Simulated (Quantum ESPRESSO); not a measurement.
## Cu K-edge XANES of ZnCu (Pm-3m)

Aim: the near-edge shape at the Cu K edge of ZnCu (Pm-3m), and what the core hole does to it.

Calculated with Quantum ESPRESSO 7.5; X-ray absorption near-edge structure, plane-wave PAW PBE, one-electron final states by a Lanczos continued fraction.

## Step 1: Set-up

The structure is cubic, space group Pm-3m (No. 221). Conventional cell: a = 2.945 Å, b = 2.945 Å, c = 2.945 Å, α = 90.00°, β = 90.00°, γ = 90.00°. Zn has 8 Cu at 2.55 Å nearest. Cu has 8 Zn at 2.55 Å nearest. Farther neighbours are not listed.

## Step 2: Ground state of the crystal

The ground state comes first: it tells whether the system has a gap, which decides how the excited electron is treated.

scf.in reads:

```
&control
   calculation='scf', prefix='x', pseudo_dir='../pp', outdir='tmp', tprnfor=.true.
/
&system
   ibrav=0, nat=2, ntyp=2, nbnd=16
   ecutwfc=60, ecutrho=340
   occupations='smearing', smearing='mv', degauss=0.015
/
&electrons
   conv_thr=2.0e-08, electron_maxstep=120
   mixing_beta=0.5
/
ATOMIC_SPECIES
Zn 1.0 Zn.pbe-dn-kjpaw.UPF
Cu3 1.0 Cu.pbe-dn-kjpaw.UPF
CELL_PARAMETERS angstrom
  2.94500000 0.00000000 0.00000000
  0.00000000 2.94500000 0.00000000
  0.00000000 0.00000000 2.94500000
ATOMIC_POSITIONS crystal
Zn   0.50000000 0.50000000 0.50000000
Cu3  0.00000000 0.00000000 0.00000000
K_POINTS automatic
9 9 9 0 0 0
```

Zn.pbe-dn-kjpaw.ld1.in reads:

```
&input
   title='Zn', zed=30., rel=1, iswitch=3, dft='PBE',
   config='[Ar] 4s2 4p0.3 3d9.7'
/
&inputp
   file_pseudopw='Zn.pbe-dn-kjpaw.UPF', author='',
   lpaw=.true.,
   pseudotype=3,
   lloc=-1,
   rcloc=1.9,
   which_augfun='PSQ',
   rmatch_augfun_nc=.true.,
   nlcc=.true.,
   new_core_ps=.true.,
   rcore=1.0,
   tm=.true.,
   lgipaw_reconstruction=.true., use_paw_as_gipaw=.true.
/
6
4S  1  0  2.00  0.00  1.20  2.20  0.0
4S  1  0  0.00  6.10  1.20  2.20  0.0
4P  2  1  0.30  0.00  1.20  2.20  0.0
4P  2  1  0.00  6.30  1.20  2.20  0.0
3D  3  2  9.70  0.00  1.20  1.70  0.0
3D  3  2  0.00 -0.80  1.20  1.70  0.0
```

Cu.pbe-dn-kjpaw.ld1.in reads:

```
&input
   title='Cu', zed=29., rel=1, iswitch=3, dft='PBE',
   config='[Ar] 4s1.5 4p0 3d9.5'
/
&inputp
   file_pseudopw='Cu.pbe-dn-kjpaw.UPF', author='',
   lpaw=.true.,
   pseudotype=3,
   lloc=-1,
   rcloc=1.9,
   which_augfun='PSQ',
   rmatch_augfun_nc=.true.,
   nlcc=.true.,
   new_core_ps=.true.,
   rcore=1.0,
   tm=.true.,
   lgipaw_reconstruction=.true., use_paw_as_gipaw=.true.
/
6
4S  1  0  1.50  0.00  1.30  2.10  0.0
4S  1  0  0.00  6.10  1.30  2.10  0.0
4P  2  1  0.00  0.00  1.30  2.10  0.0
4P  2  1  0.00  6.30  1.30  2.10  0.0
3D  3  2  9.50  0.00  1.30  1.80  0.0
3D  3  2  0.00 -0.20  1.30  1.80  0.0
```

Run with:

```
> OMP_NUM_THREADS=1 mpirun --oversubscribe --bind-to none -np 4 pw.x -nk 4 -in scf.in > scf.out
```

What it wrote:

```text
     [... banner and references ...]
using ibrav=0 with symmetry is DISCOURAGED, use correct ibrav instead

     G-vector sticks info
     --------------------

     Using Slab Decomposition

     bravais-lattice index     =            0
     lattice parameter (alat)  =       5.5652  a.u.
     unit-cell volume          =     172.3664 (a.u.)^3
     number of atoms/cell      =            2
     number of atomic types    =            2
     number of electrons       =        23.00
     number of Kohn-Sham states=           16
     kinetic-energy cutoff     =      60.0000  Ry
     charge density cutoff     =     340.0000  Ry
     scf convergence threshold =      2.0E-08
     mixing beta               =       0.5000
     number of iterations used =            8  plain     mixing
     Exchange-correlation= SLA  PW   PBX  PBC
                           (   1   4   3   4   0   0   0)

     celldm(1)=   5.565243  celldm(2)=   0.000000  celldm(3)=   0.000000
     celldm(4)=   0.000000  celldm(5)=   0.000000  celldm(6)=   0.000000

     crystal axes: (cart. coord. in units of alat)
               a(1) = (   1.000000   0.000000   0.000000 )
               a(2) = (   0.000000   1.000000   0.000000 )
               a(3) = (   0.000000   0.000000   1.000000 )

     reciprocal axes: (cart. coord. in units 2 pi/alat)
               b(1) = (  1.000000  0.000000  0.000000 )
               b(2) = (  0.000000  1.000000  0.000000 )
               b(3) = (  0.000000  0.000000  1.000000 )

     PseudoPot. #1 for Zn:     Pseudo is Projector augmented-wave + core cor, Zval = 12.0

     PseudoPot. #2 for Cu:     Pseudo is Projector augmented-wave + core cor, Zval = 11.0

     atomic species   valence    mass     pseudopotential
     Zn               12.00     1.00000     Zn( 1.00)
     Cu3              11.00     1.00000     Cu( 1.00)

     48 Sym. Ops., with inversion, found

   Cartesian axes

     site n.     atom                  positions (alat units)
         1        Zn     tau(   1) = (   0.5000000   0.5000000   0.5000000  )
         2        Cu3    tau(   2) = (   0.0000000   0.0000000   0.0000000  )

     number of k points=    35  Marzari-Vanderbilt smearing, width (Ry)=  0.0150
                       cart. coord. in units 2pi/alat
        k(    1) = (   0.0000000   0.0000000   0.0000000), wk =   0.0027435
        k(    2) = (   0.0000000   0.0000000   0.1111111), wk =   0.0164609
        k(    3) = (   0.0000000   0.0000000   0.2222222), wk =   0.0164609
        k(    4) = (   0.0000000   0.0000000   0.3333333), wk =   0.0164609
        k(    5) = (   0.0000000   0.0000000   0.4444444), wk =   0.0164609
[...]
k(   33) = (   0.3333333   0.3333333   0.4444444), wk =   0.0658436
        k(   34) = (   0.3333333   0.4444444   0.4444444), wk =   0.0658436
        k(   35) = (   0.4444444   0.4444444   0.4444444), wk =   0.0219479

     Dense  grid:    18277 G-vectors     FFT dimensions: (  36,  36,  36)

     Smooth grid:    10827 G-vectors     FFT dimensions: (  27,  27,  27)

     Initial potential from superposition of free atoms

     starting charge      22.9960, renormalised to      23.0000
     Starting wfcs are   18 randomized atomic wfcs
     Checking if some PAW data can be deallocated...

     per-process dynamical memory:    34.5 Mb

     Self-consistent Calculation

     iteration #  1     ecut=    60.00 Ry     beta= 0.50
     Davidson diagonalization with overlap
     ethr =  1.00E-02,  avg # of iterations =  3.9

     Threshold (ethr) on eigenvalues was too large:
     Diagonalizing with lowered threshold

     Davidson diagonalization with overlap
     ethr =  3.11E-04,  avg # of iterations =  2.4

     total energy              =    -456.79173443 Ry
     estimated scf accuracy    <       0.07894877 Ry

     iteration #  2     ecut=    60.00 Ry     beta= 0.50
     Davidson diagonalization with overlap
     ethr =  3.43E-04,  avg # of iterations =  2.1

     total energy              =    -456.80783787 Ry
     estimated scf accuracy    <       0.18492439 Ry

     iteration #  3     ecut=    60.00 Ry     beta= 0.50
     Davidson diagonalization with overlap
     ethr =  3.43E-04,  avg # of iterations =  2.1

     total energy              =    -456.83194816 Ry
     estimated scf accuracy    <       0.00117206 Ry

     iteration #  4     ecut=    60.00 Ry     beta= 0.50
     Davidson diagonalization with overlap
     ethr =  5.10E-06,  avg # of iterations =  5.6

     total energy              =    -456.83226800 Ry
     estimated scf accuracy    <       0.00029638 Ry

     iteration #  5     ecut=    60.00 Ry     beta= 0.50
[...]
total energy              =    -456.83226748 Ry
     estimated scf accuracy    <       0.00011225 Ry

     iteration #  6     ecut=    60.00 Ry     beta= 0.50
[...]
total energy              =    -456.83227133 Ry
     estimated scf accuracy    <       0.00001207 Ry

     iteration #  7     ecut=    60.00 Ry     beta= 0.50
[...]
total energy              =    -456.83227427 Ry
     estimated scf accuracy    <       0.00000122 Ry

     iteration #  8     ecut=    60.00 Ry     beta= 0.50
     Davidson diagonalization with overlap
     ethr =  5.30E-09,  avg # of iterations =  2.0

     total energy              =    -456.83227419 Ry
     estimated scf accuracy    <       0.00000057 Ry

     iteration #  9     ecut=    60.00 Ry     beta= 0.50
     Davidson diagonalization with overlap
     ethr =  2.48E-09,  avg # of iterations =  1.5

     total energy              =    -456.83227424 Ry
     estimated scf accuracy    <       0.00000003 Ry

     iteration # 10     ecut=    60.00 Ry     beta= 0.50
     Davidson diagonalization with overlap
     ethr =  1.46E-10,  avg # of iterations =  3.4

     End of self-consistent calculation

          k = 0.0000 0.0000 0.0000 (  1357 PWs)   bands (ev):

     2.2748   4.8600   4.8600   5.5665   5.5665   5.5665   9.0954   9.0954
     9.9472   9.9472   9.9472  18.8508  18.8508  18.8508  23.8722  23.8722

          k = 0.0000 0.0000 0.1111 (  1349 PWs)   bands (ev):

     2.4976   4.8862   4.9081   5.5471   5.5471   5.5765   9.0819   9.1143
     9.8731   9.8731   9.9384  17.0449  19.1892  19.1892  23.9912  24.5036

          k = 0.0000 0.0000 0.2222 (  1346 PWs)   bands (ev):

     3.1457   4.9537   5.0445   5.4983   5.4983   5.6018   9.0464   9.1246
[...]
k = 0.0000 0.0000 0.3333 (  1346 PWs)   bands (ev):

[...]
k = 0.0000 0.0000 0.4444 (  1366 PWs)   bands (ev):

[...]
k = 0.3333 0.3333 0.4444 (  1355 PWs)   bands (ev):

[...]
k = 0.3333 0.4444 0.4444 (  1369 PWs)   bands (ev):

[...]
9.9431  10.1490  13.0621  14.3516  15.4885  16.9321  18.6363  20.5672

          k = 0.4444 0.4444 0.4444 (  1358 PWs)   bands (ev):

     4.9674   4.9962   4.9962   5.8291   5.8291   8.2853   8.4372   8.4372
    10.1571  10.1571  14.5016  16.1660  16.1660  16.5429  18.2685  18.2685

     the Fermi energy is    12.6980 ev

!    total energy              =    -456.83227425 Ry
     total all-electron energy =     -6902.109061 Ry
     estimated scf accuracy    <          1.1E-10 Ry
     smearing contrib. (-TS)   =       0.00002866 Ry
     internal energy E=F+TS    =    -456.83230291 Ry

     The total energy is F=E-TS. E is the sum of the following terms:
     one-electron contribution =     -80.77254010 Ry
     hartree contribution      =      74.22011370 Ry
     xc contribution           =     -91.85347360 Ry
     ewald contribution        =    -173.14515332 Ry
     one-center paw contrib.   =    -185.28124959 Ry

     convergence has been achieved in  10 iterations

     Forces acting on atoms (cartesian axes, Ry/au):

     atom    1 type  1   force =     0.00000000    0.00000000    0.00000000
     atom    2 type  2   force =     0.00000000    0.00000000    0.00000000

     Total force =     0.000000     Total SCF correction =     0.000000

     XML data file, charge density, pseudopotentials, collected wavefunctions

=------------------------------------------------------------------------------=
   JOB DONE.
=------------------------------------------------------------------------------=
```

The job ended after 5.3 s (4 MPI ranks of Intel Xeon Platinum 8488C (Sapphire Rapids), shared host; peak memory 0.08 GiB).

Absorbing atoms carry a label of their own (element plus a letter or digit), as the spectrum program needs them as separate species.

The mesh shows no gap, so the system is treated as a metal and the core electron is put at the Fermi level (neutral cell).

## Step 3: Spectrum without a core hole, Cu atom 2

Without a hole the spectrum is the empty density of states of the right symmetry on the absorber, weighted by matrix elements. It needs only the small cell and serves as the baseline.

The absorber has 8 Zn at 2.55 Å and 6 Cu at 2.94 Å (cube and octahedron, as in bcc, site symmetry m-3m).

xspectra.in reads:

```
&input_xspectra
   calculation='xanes_dipole', edge='K'
   prefix='x', outdir='tmp', xiabs=2, xe0=12.698
   xonly_plot=.false., x_save_file='xanes.sav'
   xniter=3000, xcheck_conv=20, xerror=0.005
   xcoordcrys=.false., xepsilon(1)=1, xepsilon(2)=0, xepsilon(3)=0
/
&plot
   xnepoint=413, xemin=-10, xemax=45, terminator=.true., cut_occ_states=.true.
   xgamma=0.4
/
&pseudos
   filecore='../Cu.wfc'
/
&cut_occ
   cut_desmooth=0.1, cut_stepl=0.05, cut_stepu=0.05, cut_ierror=1e-5
/
8 8 8 0 0 0
```

Run with:

```
> OMP_NUM_THREADS=1 mpirun --oversubscribe --bind-to none -np 4 xspectra.x -nk 4 -in xspectra.in > xspectra.out
```

What it wrote:

```text
     [... banner and references ...]
Reading input_file

     calculation: xanes_dipole

     xepsilon  [cartesian coordinates]:   1.000000   0.000000   0.000000

     xonly_plot: FALSE
        => complete calculation: Lanczos + spectrum plot

     filecore (core-wavefunction file): ../Cu.wfc

     main plot parameters:
        cut_occ_states: TRUE
        gamma_mode:  constant
        -> using xgamma [eV]:  0.40
        xemin [eV]: -10.00
        xemax [eV]:  45.00
        xnepoint:  413
        xe0 [eV]:  12.698000 (energy zero read in input file)

[...]
Results of STEP 1 successfully written in x_save_file
     x_save_file name:
     ->  xanes.sav
     x_save_file version:  2

     ... End STEP 1 ...

     ... Begin STEP 2 ...

     The spectrum is calculated using the following parameters:
        xe0 [eV]:   12.6980
        the occupied states are elimintate from the spectrum
        xemin [eV]: -10.00
        xemax [eV]:  45.00
        xnepoint:  413
        constant broadening parameter [eV]:    0.400
        Core level energy [eV]:  -8979.
         (from electron binding energy of neutral atoms in X-ray data booklet)

     Cross-section successfully written in xanes.dat

     ... End STEP 2 ...

                                END JOB XSpectra
```

It took 13 s on 4 MPI ranks; peak memory 0.09 GiB; 52 s of CPU time.

The core hole lives too briefly for so narrow a line (tabulated full width 1.6 eV). The run keeps xgamma small, and the tables are broadened afterwards: Lorentzian half width 0.78 eV up to 4 eV, rising linearly to 1.75 eV at 25 eV (not a setting of the program: the run's 0.4 eV curve was folded afterwards with a further Lorentzian).

The Cu K spectrum, Cu atom 2, no core hole (energy from the energy zero of the input (xe0, at the border of filled and empty states); intensity scaled to a mean of 1 over the first 20 eV; folded afterwards to Lorentzian half width 0.78 eV up to 4 eV, rising linearly to 1.75 eV at 25 eV; the points at xe0, where the cut of filled states can leave a spike, are interpolated):

| E (eV) | intensity |
| --- | --- |
| -2.0 | 0.08 |
| -1.4 | 0.10 |
| -0.8 | 0.13 |
| -0.2 | 0.19 |
| 0.4 | 0.29 |
| 1.0 | 0.37 |
| 1.6 | 0.41 |
| 2.2 | 0.42 |
| 2.8 | 0.47 |
| 3.4 | 0.55 |
| 4.0 | 0.65 |
| 4.6 | 0.71 |
| 5.2 | 0.76 |
| 5.8 | 0.82 |
| 6.4 | 0.86 |
| 7.0 | 0.90 |
| 7.6 | 0.93 |
| 8.2 | 0.97 |
| 8.8 | 0.98 |
| 9.4 | 1.02 |
| 10.0 | 1.03 |
| 10.6 | 1.03 |
| 11.2 | 1.08 |
| 11.8 | 1.16 |
| 12.4 | 1.21 |
| 13.0 | 1.24 |
| 13.6 | 1.31 |
| 14.2 | 1.43 |
| 14.8 | 1.57 |
| 15.4 | 1.63 |
| 16.0 | 1.59 |
| 16.6 | 1.51 |
| 17.2 | 1.41 |
| 17.8 | 1.33 |
| 18.4 | 1.26 |
| 19.0 | 1.19 |
| 19.6 | 1.13 |
| 20.2 | 1.09 |
| 20.8 | 1.05 |
| 21.4 | 1.04 |
| 22.0 | 1.04 |
| 22.6 | 1.06 |
| 23.2 | 1.10 |
| 23.8 | 1.15 |
| 24.4 | 1.20 |
| 25.0 | 1.23 |
| 25.6 | 1.23 |
| 26.2 | 1.21 |
| 26.8 | 1.20 |
| 27.4 | 1.19 |
| 28.0 | 1.19 |
| 28.6 | 1.22 |
| 29.2 | 1.26 |
| 29.8 | 1.31 |
| 30.4 | 1.34 |
| 31.0 | 1.36 |
| 31.6 | 1.38 |

Main maxima below 30 eV (height): 15.5 eV (1.63) and 25.2 eV (1.23). A K edge sees empty p states on the absorber.

## Step 4: Reference energy of the supercell

The photon energy needs a difference of total energies, so the cell and mesh of the coming hole run are first run without a hole.

scf.in reads:

```
&control
   calculation='scf', prefix='x', pseudo_dir='../pp', outdir='tmp', tprnfor=.true.
/
&system
   ibrav=0, nat=16, ntyp=2, nbnd=114
   ecutwfc=60, ecutrho=340
   occupations='smearing', smearing='mv', degauss=0.015
/
&electrons
   conv_thr=1.6e-07, electron_maxstep=120
   mixing_beta=0.5
/
ATOMIC_SPECIES
Zn 1.0 Zn.pbe-dn-kjpaw.UPF
Cu 1.0 Cu.pbe-dn-kjpaw.UPF
CELL_PARAMETERS angstrom
  5.89000000 0.00000000 0.00000000
  0.00000000 5.89000000 0.00000000
  0.00000000 0.00000000 5.89000000
ATOMIC_POSITIONS crystal
Zn   0.25000000 0.25000000 0.25000000
Zn   0.25000000 0.25000000 0.75000000
Zn   0.25000000 0.75000000 0.25000000
Zn   0.75000000 0.25000000 0.25000000
Zn   0.25000000 0.75000000 0.75000000
Zn   0.75000000 0.25000000 0.75000000
Zn   0.75000000 0.75000000 0.25000000
Zn   0.75000000 0.75000000 0.75000000
Cu   0.00000000 0.00000000 0.00000000
Cu   0.00000000 0.00000000 0.50000000
Cu   0.00000000 0.50000000 0.00000000
Cu   0.50000000 0.00000000 0.00000000
Cu   0.00000000 0.50000000 0.50000000
Cu   0.50000000 0.00000000 0.50000000
Cu   0.50000000 0.50000000 0.00000000
Cu   0.50000000 0.50000000 0.50000000
K_POINTS automatic
5 5 5 0 0 0
```

Run with:

```
> OMP_NUM_THREADS=1 mpirun --oversubscribe --bind-to none -np 4 pw.x -nk 4 -in scf.in > scf.out
```

What it wrote:

```text
     [... banner and references ...]
[banner, memory and clock lines left out]
Found identity + (  0.0000  0.0000 -0.5000) symmetry
     This is a supercell, fractional translations are disabled
     using ibrav=0 with symmetry is DISCOURAGED, use correct ibrav instead

     G-vector sticks info

     bravais-lattice index     =            0
     lattice parameter (alat)  =      11.1305  a.u.
     unit-cell volume          =    1378.9308 (a.u.)^3
[...]
atom    3 type  1   force =     0.00003343   -0.00003343    0.00003343
[...]
atom   15 type  2   force =     0.00000000    0.00000000    0.00000000
     atom   16 type  2   force =     0.00000000    0.00000000    0.00000000

     Total force =     0.000164     Total SCF correction =     0.000308
     SCF correction compared to forces is large: reduce conv_thr to get better values

     XML data file, charge density, pseudopotentials, collected wavefunctions
[key lines of the parts left out:]
!    total energy              =   -3654.66312515 Ry
the Fermi energy is    12.7685 ev
convergence has been achieved in  11 iterations
```

Wall time 99 s (4 MPI ranks); peak memory 0.4 GiB.

Reference energy: -751263.889 eV with the cores included.

[end of part 1 of 4]

[Banner, clock and machine lines of the logs are left out without a mark of their own.]

[Logs are printed without paths, hosts, clocks, repeated set-up lines and the standing remarks that a program may print on its own settings, such as how far it seeks lower states.]

[Hosts, paths, dates, database ids (printed as entryN), source tags and the programs' standing remarks are cut or masked in the printed files.]

[Lists of maxima count a maximum above −3 eV only where it reaches 4 % of the highest in the window and stands out from its surroundings by 2 % of it (1.5 % where it reaches 55 %); shoulders and weaker maxima are passed over, and of the rest the first, up to two pre-edge ones and the few strongest are named.]
